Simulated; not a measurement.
Computed results, one entry a study.

Rb3N, from a guessed structure to a relaxed one. Symmetry: Fm-3m, No. 225, cubic system. The conventional cell has a = 7.612 Å, b = 7.612 Å, c = 7.612 Å, α = 90.00°, β = 90.00°, γ = 90.00°. Rb has 8 Rb at 3.30 Å and 6 N at 3.81 Å nearest. Nearest to Rb lie 4 N at 3.30 Å and 4 Rb at 3.30 Å. Nearest to N lie 14 Rb at 3.30 to 3.81 Å. Farther neighbours and most contacts between anions are not listed. The calculation used DFT, r2SCAN, plane-wave PAW, files of the set soft_1, scalar-relativistic, no spin, cell and ions relaxed at zero pressure; PAW set soft_1, with cutoff 500 eV, 6×6×6 k-mesh, Fermi-Dirac occupations, smearing width 0.05 eV, PAW set soft 1. The space group, relaxed is Fm-3m. The conventional cell is a = 7.612, b = 7.612, c = 7.612 Å; α = 90.0°, β = 90.0°, γ = 90.0° and the volume per atom is 27.57 Å³ (guess 36.02). It took 1 run, 11 s in all on 4 threads of Arm Neoverse V1, shared host (the runs of this entry). Rb3N relaxes to Fm-3m with a = 7.612, b = 7.612 and c = 7.612 Å. The guessed volume was 31 % too large.

[Hosts, paths, dates, database ids (printed as entryN), source tags and the programs' standing remarks are cut or masked in the printed files.]
